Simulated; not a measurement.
# 1T-NbTe2 monolayer in a perpendicular field, part 2 of 2

Wanted: the out-of-plane response of the 1T-NbTe2 monolayer. A positive field points along +c.

Plane-wave DFT, PBE-D3(BJ), built-in PAW.

So far. Step 2 (Relaxing the slab): The lattice constant a goes from 4.108 to 3.594 Å.

### Step 3. Single point, field 0

A sawtooth potential applies the field, turning back in the middle of the vacuum. With the dipole correction the typed value is the field outside the slab. The induced dipole is small, so the SCF threshold is tight.

The cell differs from the one that the last finished run ended in (c 37.554 → 21.756 Å).

The input, input.yaml:

```yaml
crystal:
  lattice:
    - [3.5935035141, 0.0, 0.0]
    - [-1.7967517571, 3.1120653318, 0.0]
    - [0.0, 0.0, 21.7558581833]
  atoms:
    - { symbol: Te, position: [0.6666666667, 0.3333333333, 0.4136816817] }
    - { symbol: Nb, position: [0.0, 0.0, 0.5] }
    - { symbol: Te, position: [0.3333333333, 0.6666666667, 0.5863183183] }
kpoints:
  mp_grid: { grid: [12, 12, 1] }
  band_path:
    path: [[0, 0, 0], [0.5, 0, 0], [0.33333333, 0.33333333, 0], [0, 0, 0]]
    npoints: 16
hamiltonian:
  xc: pbe
  dispersion: d3bj
scf:
  occupations: { method: fermi_dirac, width: 0.02585 }
  convergence: { dr2_threshold: 1.0e-10 }
efield:
  axis: 3
  dipole_correction: true
  ramp_position: 0.97
  ramp_width: 0.06
  amplitude: 0
output:
  dos: { projected: true, e_range: [-6, 5] }
  write_potential: true
  write_density: true
  volumetric_format: npy
  elf: true
```

Launch:

```bash
$ dft run input.yaml --threads 2 --pin off --max-ram 3072MiB --backend cpu --events-out ev --progress --plain --runs-dir out
```

Numbers of over 12 decimals in the logs are rounded to 6 here.

The log of the run:

```text
[...]
Crystal: 3 atoms, lattice volume = 243.300 Å³
Basis set: ecut = 420 eV, 4693 PW (Γ)
Bands: 27, of which v1, the nominal top of the filled ones, is band 23 counted from 1 (22 counted from 0)
Symmetry: 6 space group operations
k-points: 19 of 144 (time reversal used)
[...]
SCF iter   1: F=—  HF=-18514.620393 eV  |F-HF|=—  |Δ(HF+E_count)|=         —  Δρ=1.98e-3  dr2=1.71e-2  ethr=1.77e-3  p=0.000 e·Å  D=3.21e-14 V/Å  ΔV_dip=-0.00 eV  dr2_dipole=2.61e-8  V_vac-E_F(+/−)=4.61/4.61 eV  ⟨swp⟩=9.8  Hψ=2552  notcnv=0
efield: sawtooth ramp at fractional position 0.9700 (set: `efield.ramp_position`, or a place that a band, a saddle search or an elastic batch's reference lends), width 0.0600; the density the first Hamiltonian is built on has a dipole p = 0.000 e·Å; the dipole correction subtracts the counter field D = 3.21e-14 V/Å, which shifts the + side's vacuum level by -0.00 eV against the − side's; the planar-averaged density in the ramp window peaks in size at 7.6e-6 e/Å³
[...]
SCF iter   2: F=—  HF=-18514.620434 eV  |F-HF|=—  |Δ(HF+E_count)|=   4.02e-5  Δρ=9.81e-4  dr2=3.09e-3  ethr=3.80e-5  p=-0.000 e·Å  D=-8.53e-6 V/Å  ΔV_dip=0.00 eV  dr2_dipole=7.36e-9  V_vac-E_F(+/−)=4.64/4.64 eV  ⟨swp⟩=4.1  Hψ=1446  notcnv=0  defer=2
[...]
SCF iter   9: F=-18514.620017 eV  HF=-18514.620017 eV  |F-HF|=3.27e-11  |Δ(HF+E_count)|=  1.02e-10  Δρ=6.91e-8  dr2=1.43e-11  ethr=1.00e-12  p=-0.000 e·Å  D=-2.01e-8 V/Å  ΔV_dip=0.00 eV  dr2_dipole=4.64e-14  V_vac-E_F(+/−)=4.63/4.63 eV  ⟨swp⟩=4.5  Hψ=1469  notcnv=0
SCF 1 converged in 9 iterations: F = -18514.620017 eV  dr2 = 1.43e-11
[...]
NSCF: frozen V_eff on 49 k-points
efield: sawtooth ramp at fractional position 0.9700 (kept from the solve that this one continues, or follows in the run), width 0.0600; the density the first Hamiltonian is built on has a dipole p = -0.000 e·Å; the dipole correction subtracts the counter field D = -2.01e-8 V/Å, which shifts the + side's vacuum level by +0.00 eV against the − side's; the planar-averaged density in the ramp window peaks in size at 6.9e-7 e/Å³
WARN: The output density's exchange-correlation potential varies sharply where the density is thin. Do not read a vacuum level from v_tot or v_xc, or from such a field of the output density. On a cell that repeats whose density bears no net charge and no dipole along the vacuum's axis use v_es (v_loc + v_h of the components); under efield.dipole_correction with no amplitude use v_es + v_field, which holds any externa [...]
SCF converged after 9 iterations
Free energy (F): -18514.620017 eV
[...]
Internal energy: -18514.611308 eV  (E = F + TS)
E sigma→0 (E₀):  -18514.615663 eV
Entropy (-TS):   -0.008708 eV (-2.903 meV/atom)
Fermi energy:    0.720338 eV
Dipole field:    D = 0.000000 V/Å  (p = 0.000000 e·Å, saw-weighted, corrected)
Work function:   Φ+ = 4.6349 eV   Φ− = 4.6349 eV
Levels:          The Fermi level and band energies are counted from a zero that moves with the ramp; work functions are not
[...]
--- Band table (eV; the first three rows and the last of 19) ---
  k-point 0: bands = [... 19 lower, -1.0178, 0.4375, 1.0046, 1.0046, 2.1968, 2.1968, 4.6769, 4.7089]
  k-point 1: bands = [... 19 lower, -0.7987, 0.3358, 0.7018, 0.7760, 2.0258, 2.3592, 4.1434, 4.5867]
  k-point 2: bands = [... 19 lower, -0.8775, -0.4545, 0.4164, 0.5134, 1.8985, 2.5319, 3.4413, 4.4028]
  k-point 18: bands = [... 19 lower, -2.2895, -1.7840, -1.7840, 1.8311, 1.8311, 2.3433, 4.0189, 4.0189]
```

Wall time 4.2 s (2 threads of AMD EPYC 9R45, shared host); peak memory 0.59 GiB; 8.2 s of CPU time.

Numbers from this step:

```yaml
energy_at_zero_smearing: -18514.6157 eV
work_function_upper_face: 4.635 eV
dipole_along_the_normal: 3.26e-7 e·Å
```

Running mean over a fixed 2.8 Å (it still follows the layers) of the planar mean; the ramp of the sawtooth is left out. Table of electron's electrostatic potential energy less the Fermi level by z:

```
z (Å)  electron's electrostatic potential energy less the Fermi level (eV)
 2.90                                                                 4.63
 3.34                                                                 4.63
 3.77                                                                 4.63
 4.21                                                                 4.63
 4.64                                                                 4.63
 5.08                                                                 4.63
 5.51                                                                 4.61
 5.95                                                                 4.56
 6.38                                                                 4.38
 6.82                                                                 3.76
 7.25                                                                 2.60
 7.69                                                                 1.81
 8.12                                                                0.838
 8.56                                                               -0.543
 8.99                                                                -2.08
 9.43                                                                -4.37
 9.86                                                                -6.23
10.30                                                                -7.26
10.73                                                                -7.88
11.02                                                                -7.88
11.46                                                                -7.26
11.89                                                                -6.23
12.33                                                                -4.37
12.76                                                                -2.08
13.20                                                               -0.543
13.63                                                                0.838
14.07                                                                 1.81
14.50                                                                 2.60
14.94                                                                 3.76
15.37                                                                 4.38
15.81                                                                 4.56
16.24                                                                 4.61
16.68                                                                 4.63
17.11                                                                 4.63
17.55                                                                 4.63
17.98                                                                 4.63
18.42                                                                 4.63
18.86                                                                 4.63
```

The density of states has structure finer than the step of the table below, so its rows give means over 0.2 eV, whole bins alone (the curve runs from -6 to 1.99 eV). Peaks (eV: height): -4.15: 9.98, -3.13: 8.63, -1.89: 6.17, -1.70: 9.73, 1.20: 9.41, 1.31: 7.10, 1.80: 6.71.

Density of states against energy, zero at the Fermi level; means over each step:

```
energy (eV)  density of states (states/eV a cell)
       -5.6                                     0
       -5.4                                 0.389
       -5.2                                 0.843
       -5.0                                 0.867
       -4.8                                  1.52
       -4.6                                  1.76
       -4.4                                  1.95
       -4.2                                  4.95
       -4.0                                  3.07
       -3.8                                  1.49
       -3.6                                  1.19
       -3.4                                  1.74
       -3.2                                  4.62
       -3.0                                  3.67
       -2.8                                  1.90
       -2.6                                  3.18
       -2.4                                  3.12
       -2.2                                  3.46
       -2.0                                  4.01
       -1.8                                  4.17
       -1.6                                  4.01
       -1.4                                  2.45
       -1.2                                  1.65
       -1.0                                  1.41
       -0.8                                 0.951
       -0.6                                 0.882
       -0.4                                  1.68
       -0.2                                  2.79
        0.0                                  2.85
        0.2                                  1.59
        0.4                                  1.09
        0.6                                 0.845
        0.8                                 0.635
        1.0                                  1.80
        1.2                                  4.11
        1.4                                  2.19
        1.6                                  2.66
        1.8                                  3.67
```

Projected DOS per atom over height of the atomic layer and energy from the Fermi level. Layers: Te Nb Te from below.

Values in states/eV, 22 rows by 3 columns, each cell a mean:
```
0.45 2.45 0.45
0.47 1.45 0.47
0.53 1.64 0.53
0.13 0.44 0.13
0.22 0.71 0.22
0.48 1.70 0.48
0.48 0.89 0.48
0.22 0.47 0.22
0.39 0.71 0.39
0.90 0.94 0.90
1.39 1.38 1.39
1.14 1.12 1.14
0.99 1.00 0.99
0.96 0.89 0.96
1.05 1.06 1.05
0.44 0.37 0.44
1.23 0.89 1.23
1.01 0.55 1.01
0.55 0.52 0.55
0.28 0.28 0.28
0.09 0.09 0.09
0.00 0.00 0.00
```
Columns: height of the atomic layer (Å) from 9 to 12.8; rows upwards: energy from the Fermi level (eV) from -5.96 to 1.96.

The electronic bands at the labelled points (eV, zero at the Fermi level):

```
  point  band 19  band 20  band 21  band 22  band 23  band 24  band 25  band 26
      Γ    -1.74    -1.74    -0.28     0.28     0.28     1.48     1.48     3.96
halfway    -2.81    -1.72    -1.48    -0.48    -0.46     1.22     1.80     2.70
      M    -3.19    -2.17    -1.91    -1.01    -0.34     1.85     2.18     3.71
halfway    -3.01    -2.72    -2.39    -1.98     0.23     1.75     2.04     2.71
      K    -4.14    -3.01    -2.50    -2.50     1.11     1.11     1.62     3.30
halfway    -3.15    -2.14    -1.77    -1.13     0.22     0.93     1.81     2.57
      Γ    -1.74    -1.74    -0.28     0.28     0.28     1.48     1.48     3.96
```

Valence density in the ca plane at fractional y = 0.000, with atoms of Nb within 0.2 Å of it. It is the smooth field of the valence electrons, not physical close to the nuclei.

Values in e/Å³, 5 rows by 16 columns, each cell a mean:
```
0.0 0.0 0.0 0.0 0.0 0.0 0.1 0.2 1.7 3.1 0.3 0.1 0.0 0.0 0.0 0.0
0.0 0.0 0.0 0.0 0.0 0.0 0.2 0.3 0.3 0.4 0.3 0.3 0.1 0.0 0.0 0.0
0.0 0.0 0.0 0.0 0.0 0.0 0.2 0.4 0.2 0.2 0.4 0.4 0.1 0.0 0.0 0.0
0.0 0.0 0.0 0.0 0.0 0.0 0.1 0.3 0.5 0.8 0.3 0.2 0.0 0.0 0.0 0.0
0.0 0.0 0.0 0.0 0.0 0.0 0.0 0.2 2.2 3.8 0.3 0.1 0.0 0.0 0.0 0.0
```
Columns run along c (16.0 Å, from fractional 0.09 to 0.82 of the cell), rows up along a (3.6 Å). Atoms in or near the plane, at fractional coordinates: Nb at (0.50, 0.00).

Electrostatic potential energy in the ca plane at fractional y = 0.000, with atoms of Nb within 0.2 Å of it. With pseudopotentials it is smooth inside the atoms' cores, unlike the true potential.

Ten even steps from '0' (-41 eV) to '9' (5 eV), each cell a mean:
```
99999999999999999999986000027999999999999999
99999999999999999999987410268999999999999999
99999999999999999988888876788888999999999999
99999999999999999986678998998767899999999999
99999999999999999876678999998666899999999999
99999999999999999987788888888777899999999999
99999999999999999998888643578889999999999999
99999999999999999999987200048999999999999999
99999999999999999999985000027999999999999999
```
Columns run along c (16.0 Å, from fractional 0.09 to 0.82 of the cell; values clipped at the 3rd and 97th percentile), rows up along a (3.6 Å). Atoms in or near the plane, at fractional coordinates: Nb at (0.50, 0.00).

ELF in the ca plane at fractional y = 0.000, with atoms of Nb within 0.2 Å of it. It is the smooth field of the valence electrons, not physical close to the nuclei.

Ten even steps from '0' (0.00) to '9' (0.74), each cell a mean:
```
00000000000000000012323887962332100000000000
00000000000000001245653589734554321000000000
00000000000000125777775322247777764200000000
00000000000001258987777533468777997420000000
00000000000001368987678644577767998520000000
00000000000000247887787422257777886310000000
00000000000000013466774355435776542100000000
00000000000000000123433799952443210000000000
00000000000000000012223963872221000000000000
```
Columns run along c (16.0 Å, from fractional 0.09 to 0.82 of the cell), rows up along a (3.6 Å). Atoms in or near the plane, at fractional coordinates: Nb at (0.50, 0.00).

The work function of the upper face is 4.63 eV.

### Step 4. Atoms held, field 0.1 V/Å

Changes to input.yaml since step 3:

```diff
@@ -25,5 +25,4 @@
   ramp_width: 0.06
-  amplitude: 0
+  amplitude: 0.1
 output:
-  dos: { projected: true, e_range: [-6, 5] }
   write_potential: true
@@ -31,2 +30 @@
   volumetric_format: npy
-  elf: true
```

The log of the run:

```text
[...]
Crystal: 3 atoms, lattice volume = 243.300 Å³
Basis set: ecut = 420 eV, 4693 PW (Γ)
Bands: 27, of which v1, the nominal top of the filled ones, is band 23 counted from 1 (22 counted from 0)
Symmetry: 6 space group operations
k-points: 19 of 144 (time reversal used)
[...]
--- Band table (eV; the first three rows and the last of 19) ---
  k-point 0: bands = [... 19 lower, -1.0185, 0.4369, 1.0040, 1.0040, 2.1962, 2.1962, 4.5304, 4.7083]
  k-point 1: bands = [... 19 lower, -0.7994, 0.3352, 0.7012, 0.7753, 2.0251, 2.3585, 4.1407, 4.5861]
  k-point 2: bands = [... 19 lower, -0.8782, -0.4552, 0.4158, 0.5128, 1.8977, 2.5313, 3.4400, 4.4022]
  k-point 18: bands = [... 19 lower, -2.2900, -1.7960, -1.7733, 1.8277, 1.8333, 2.3427, 4.0182, 4.0182]
[key lines of the parts left out:]
SCF converged after 11 iterations
Free energy (F): -18514.622006 eV
Fermi energy:    0.719714 eV
Dipole field:    D = 0.029585 V/Å  (p = 0.039779 e·Å, saw-weighted, corrected)
```

It took 4.5 s on 2 threads; peak memory 0.54 GiB; 8.7 s of CPU time.

The dipole is 0.0398 e·Å.

### Step 5. Single point, field -0.1 V/Å

Changes to input.yaml since step 4:

```diff
@@ -25,3 +25,3 @@
   ramp_width: 0.06
-  amplitude: 0.1
+  amplitude: -0.1
 output:
```

The log of the run:

```text
[...]
Crystal: 3 atoms, lattice volume = 243.300 Å³
Basis set: ecut = 420 eV, 4693 PW (Γ)
Bands: 27, of which v1, the nominal top of the filled ones, is band 23 counted from 1 (22 counted from 0)
Symmetry: 6 space group operations
k-points: 19 of 144 (time reversal used)
[...]
--- Band table (eV; the first three rows and the last of 19) ---
  k-point 0: bands = [... 19 lower, -1.0185, 0.4369, 1.0040, 1.0040, 2.1962, 2.1962, 4.5304, 4.7083]
  k-point 1: bands = [... 19 lower, -0.7994, 0.3352, 0.7012, 0.7753, 2.0251, 2.3585, 4.1407, 4.5861]
  k-point 2: bands = [... 19 lower, -0.8782, -0.4552, 0.4158, 0.5128, 1.8977, 2.5313, 3.4400, 4.4022]
  k-point 18: bands = [... 19 lower, -2.2900, -1.7960, -1.7733, 1.8277, 1.8333, 2.3427, 4.0182, 4.0182]
[key lines of the parts left out:]
SCF converged after 11 iterations
Free energy (F): -18514.622006 eV
Fermi energy:    0.719714 eV
Dipole field:    D = -0.029585 V/Å  (p = -0.039779 e·Å, saw-weighted, corrected)
```

Run time: 4.5 s. Hardware: 2 threads; peak memory 0.54 GiB.

The dipole is -0.0398 e·Å.

### Step 6. Response, atoms held

This step: plane-wave DFT, PBE-D3(BJ), built-in PAW; response to a field along the normal, atoms held.

The dipoles give the slope, and the difference of two potentials shows where the field is screened.

This step gave:

- equivalent conductor thickness p/(ε₀AE): 6.436 Å
- distance between the outer atoms: 3.756 Å

Dipole of the cell against applied field:

```
applied field (V/Å)  dipole of the cell (e·Å)
            -0.1000                   -0.0398
             0.0000                    3.3e-7
             0.1000                    0.0398
```

Local field over the applied field, running mean. From the potentials at -0.1 and 0.1 V/Å; running mean over 2.5 Å. Local field over applied field against z:

```
z (Å)  local field over applied field
 4.06                           0.998
 4.50                           0.996
 4.79                           0.993
 5.22                           0.984
 5.51                           0.973
 5.95                           0.940
 6.24                           0.902
 6.67                           0.811
 6.96                           0.727
 7.40                           0.582
 7.69                           0.481
 8.12                           0.332
 8.41                           0.240
 8.85                           0.127
 9.28                          0.0631
 9.57                          0.0461
10.01                          0.0376
10.30                          0.0351
10.73                          0.0317
11.02                          0.0317
11.46                          0.0351
11.75                          0.0376
12.18                          0.0461
12.47                          0.0631
12.91                           0.127
13.34                           0.240
13.63                           0.332
14.07                           0.481
14.36                           0.582
14.79                           0.727
15.08                           0.811
15.52                           0.902
15.81                           0.940
16.24                           0.973
16.53                           0.984
16.97                           0.993
17.26                           0.996
17.69                           0.998
```

Electrons, planar mean, per unit field. The induced electron density by z:

```
z (Å)  induced electron density (e/Å³ per V/Å)
  4.5                                   1.8e-5
  5.0                                   4.9e-5
  5.5                                   1.3e-4
  6.0                                   3.3e-4
  6.5                                   8.0e-4
  7.0                                  0.00176
  7.5                                  0.00308
  8.0                                  0.00299
  8.5                                   9.8e-4
  9.0                                   6.7e-4
  9.5                                   3.7e-4
 10.0                                  -4.6e-4
 10.5                                  -4.9e-4
 11.0                                   2.0e-4
 11.5                                   6.4e-4
 12.0                                  -1.0e-4
 12.5                                  -3.9e-4
 13.0                                  -8.2e-4
 13.5                                 -0.00182
 14.0                                 -0.00338
 14.5                                 -0.00245
 15.0                                 -0.00121
 15.5                                  -5.2e-4
 16.0                                  -2.1e-4
 16.5                                  -8.1e-5
 17.0                                  -3.0e-5
 17.5                                  -1.1e-5
```

By hand: between -0.1 and 0.1 V/Å the dipole changes by 0.07956 e·Å, a slope of 0.3978 e·Å²/V. A perfect conductor of thickness t has p = ε₀AEt, so t = 180.95 × 0.3978 / 11.183 = 6.44 Å (e/ε₀ = 180.95 V·Å, A in Å²).

The induced dipole is that of a conductor 6.44 Å thick.

### Step 7. Results

| Property | Result |
| --- | --- |
| gap without field | none |
| work function, upper face | 4.63 eV |
| equivalent conductor thickness, atoms held | 6.44 Å |

In words: The induced dipole equals that of a perfect conductor 6.44 Å thick, while the outer atoms lie 3.76 Å apart. There is no gap over 0.03 eV, with or without the field. The first relaxation ran with spin and lost its moment, and the later runs have none; other magnetic states were not tried. Spin-orbit coupling is left out, which matters for the bands of elements this heavy.

[Logs are printed without paths, hosts, clocks, repeated set-up lines and the standing remarks that a program may print on its own settings, such as how far it seeks lower states.]

[Hosts, paths, dates, database ids (printed as entryN), source tags and the programs' standing remarks are cut or masked in the printed files.]

[Maps of the electrostatic potential energy from the program leave out the sawtooth potential of an applied field or a dipole correction, so their vacuum need not be flat; planar profiles and work functions include it.]
